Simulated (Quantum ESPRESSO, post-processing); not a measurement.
# 1T-CdBr2, 1 layer: k-mesh convergence, part 3 of 3

Which setting serves for 1T-CdBr2, 1 layer? The runs below step through one kind of setting.

Quantum ESPRESSO 7.5; plane-wave DFT, PBE, SG15 norm-conserving pseudopotentials.

So far. Step 4 (Ground state: 9×9×1 points): Counted from each run's own zero (the valence top), the vacuum level differs from the first run's by +5 meV. Step 5 (SCF with pw.x: 7×7×1 points): Counted from each run's own zero (the valence top), the vacuum level differs from the first run's by +12 meV.

## 6. Ground state: 5×5×1 points (continued)

The program's own clock; routines nest. Time by routine:

```tsv
routine	wall time (s)	calls
PWSCF	28.78	1
electrons	27.85	1
c_bands	20.33	16
cegterg	18.44	53
h_psi	14.69	820
vloc_psi	12.65	820
fftw	11.55	14986
mix_rho	5.52	16
ffts	2.3	1803
sum_band	1.22	16
calbec	1.1	832
h_psi:calbec	1.08	820
add_vuspsi	0.86	820
init_run	0.82	1
```

Counted from each run's own zero (the valence top), the vacuum level differs from the first run's by +22 meV.

## 7. Ground state: 3×3×1 points

c5.in reads:

```
&control
  prefix = 'c5'
  outdir = './out'
  pseudo_dir = './pseudo'
  calculation = 'scf'
  tprnfor = .true.
/
&system
  ibrav = 0
  nat = 3
  ntyp = 2
  ecutwfc = 60
  ecutrho = 240
  occupations = 'smearing'
  smearing = 'fd'
  degauss = 0.004
  assume_isolated = 'esm'
  esm_bc = 'bc1'
/
&electrons
  conv_thr = 1e-07
  mixing_beta = 0.4
  electron_maxstep = 120
  mixing_mode = 'local-TF'
/
ATOMIC_SPECIES
  Br  79.9040  Br_ONCV_PBE-1.2.upf
  Cd  112.4140  Cd_ONCV_PBE-1.2.upf
CELL_PARAMETERS angstrom
  4.07000000000000 0.00000000000000 0.00000000000000
  -2.03500000000000 3.52472339340267 0.00000000000000
  0.00000000000000 0.00000000000000 19.16897272151281
ATOMIC_POSITIONS crystal
  Br  0.666666666667 0.333333333333 -0.056575090200
  Cd  0.000000000000 0.000000000000 0.000000000000
  Br  0.333333333333 0.666666666667 0.056575090200
K_POINTS automatic
  3 3 1 0 0 0
```

Command:

```bash
$ OMP_NUM_THREADS=1 mpirun -n 4 pw.x -nk 1 -in c5.in > c5.out
```

Log:

```text
[banner, memory and clock lines left out]
Program PWSCF v.7.5 starts
[...]
Message from routine setup:
[...]
number of electrons       =        34.00
     number of Kohn-Sham states=           21
     kinetic-energy cutoff     =      60.0000  Ry
     charge density cutoff     =     240.0000  Ry
[...]
number of k points=     3  Fermi-Dirac smearing, width (Ry)=  0.0040
[...]
Dense  grid:   116297 G-vectors     FFT dimensions: (  40,  40, 180)
[...]
negative rho (up, down):  1.453E-04 0.000E+00
     Starting wfcs are random
[...]
negative rho (up, down):  2.093E-02 0.000E+00
[...]
estimated scf accuracy    <       2.54242143 Ry
[...]
negative rho (up, down):  7.584E-03 0.000E+00
[...]
estimated scf accuracy    <       0.10246146 Ry
[...]
estimated scf accuracy    <       0.06530359 Ry
[...]
negative rho (up, down):  3.112E-03 0.000E+00
[...]
estimated scf accuracy    <       0.02672956 Ry
[...]
negative rho (up, down):  1.875E-07 0.000E+00
[...]
estimated scf accuracy    <       0.00530562 Ry
[...]
estimated scf accuracy    <       0.00456907 Ry
[...]
estimated scf accuracy    <       0.00376727 Ry
[...]
negative rho (up, down):  3.336E-08 0.000E+00
[...]
estimated scf accuracy    <       0.00127771 Ry
[...]
negative rho (up, down):  3.902E-05 0.000E+00
[...]
estimated scf accuracy    <       0.00068830 Ry
[...]
negative rho (up, down):  4.150E-05 0.000E+00
[...]
estimated scf accuracy    <       0.00033572 Ry
[...]
negative rho (up, down):  2.257E-04 0.000E+00
[...]
estimated scf accuracy    <       0.00003788 Ry
[...]
negative rho (up, down):  1.192E-04 0.000E+00
[...]
estimated scf accuracy    <       0.00004749 Ry
[...]
negative rho (up, down):  9.427E-06 0.000E+00
[...]
estimated scf accuracy    <       0.00004610 Ry
[...]
negative rho (up, down):  5.316E-05 0.000E+00
[...]
estimated scf accuracy    <       0.00001137 Ry
[...]
negative rho (up, down):  1.673E-04 0.000E+00
[...]
estimated scf accuracy    <       0.00000111 Ry
[...]
negative rho (up, down):  1.108E-04 0.000E+00
[...]
estimated scf accuracy    <       0.00000189 Ry
[...]
negative rho (up, down):  1.632E-04 0.000E+00
[...]
estimated scf accuracy    <       0.00000061 Ry
[...]
negative rho (up, down):  9.022E-06 0.000E+00
[...]
estimated scf accuracy    <       0.00000155 Ry
[...]
negative rho (up, down):  3.447E-05 0.000E+00
[...]
estimated scf accuracy    <       0.00000123 Ry
[...]
negative rho (up, down):  2.454E-05 0.000E+00
[...]
estimated scf accuracy    <       0.00000010 Ry
[...]
the Fermi energy is    -4.7212 ev
!    total energy              =    -364.89966839 Ry
     estimated scf accuracy    <       0.00000004 Ry
     smearing contrib. (-TS)   =      -0.00000000 Ry
     internal energy E=F+TS    =    -364.89966839 Ry
[...]
one-electron contribution =     345.64748072 Ry
     hartree contribution      =    -182.93711093 Ry
     xc contribution           =     -38.45747700 Ry
     ewald contribution        =    -489.15256117 Ry
     convergence has been achieved in  21 iterations
[...]
Total force =     0.180378     Total SCF correction =     0.000068
[...]
```

Elapsed: 15 s, on 4 MPI ranks of Intel Xeon Platinum 8488C (Sapphire Rapids), shared host; peak memory 0.35 GiB; 58 s of CPU time.

This step gave:

| Quantity | Value |
| --- | --- |
| free energy | -4964.7129 eV |
| Fermi energy | -4.721 eV |
| valence top, on the run's zero | -6.789 eV |
| conduction bottom, on the run's zero | -3.429 eV |
| gap by band count | 3.359 eV |
| vacuum line at the lower end of the cell, over the valence top | 6.789 eV |
| vacuum line at the upper end of the cell, over the valence top | 6.789 eV |

The program's own clock; routines nest. Time by routine:

```tsv
routine	wall time (s)	calls
PWSCF	14.02	1
electrons	13.3	1
c_bands	9.2	21
cegterg	8.92	67
h_psi	7.04	772
vloc_psi	6.09	772
fftw	5.91	16153
mix_rho	2.94	21
ffts	1.33	2345
sum_band	0.7	21
init_run	0.64	1
calbec	0.53	784
h_psi:calbec	0.52	772
hinit0	0.5	1
```

Counted from each run's own zero (the valence top), the vacuum level differs from the first run's by +35 meV.

## 8. The series side by side

All levels:

```tsv
level	vacuum level over the valence top (eV)	its change from the first (meV)	energy from the first (meV an atom)	SCF iterations	wall time (s)	peak memory (GiB)	CPU time (s)
18×18×1 points	6.753	0	0	18	172.8	0.72	689.5
13×13×1 points	6.758	4.888	2.72e-4	24	117.1	0.65	467.3
9×9×1 points	6.758	5.033	8.16e-4	24	71.86	0.6	286.2
7×7×1 points	6.766	12.41	0.02386	17	36.48	0.45	144.9
5×5×1 points	6.776	22.08	0.5153	16	29.52	0.44	117
3×3×1 points	6.789	35.28	15.03	21	14.76	0.35	57.94
```

## 9. What came out

- vacuum level over the valence top, 18×18×1 points: 6.753 eV
- cheapest step of the main series that, with all steps before it, keeps the vacuum level within 20 meV of the first: 7×7×1 points: +12 meV, 2.4 min of CPU time against 11 min
- setting with the largest shift of the level: 3×3×1 points: +35 meV

What this shows: The cheapest step of the main series that, with all steps before it, keeps the vacuum level within 20 meV of the first is 7×7×1 points: +12 meV, 2.4 min of CPU time against 11 min. Over the series the energy moves by up to 15.0 meV an atom and the vacuum level by up to 35 meV. The error of the level grows in size as the mesh thins. The zero is the highest filled level on the mesh, so the level hangs on whether a mesh holds the k-point of the valence top. The times come from a shared host and are rough. Peak memory is sampled during the run and can miss the peak. The geometry is as built, not relaxed.

[Logs are printed without paths, hosts, clocks, repeated set-up lines and the standing remarks that a program may print on its own settings, such as how far it seeks lower states.]

[Hosts, paths, dates, database ids (printed as entryN), source tags and the programs' standing remarks are cut or masked in the printed files.]

[Maps of the electrostatic potential energy from the unnamed code leave out the sawtooth potential of an applied field or a dipole correction, so their vacuum need not be flat; planar profiles and work functions include it.]
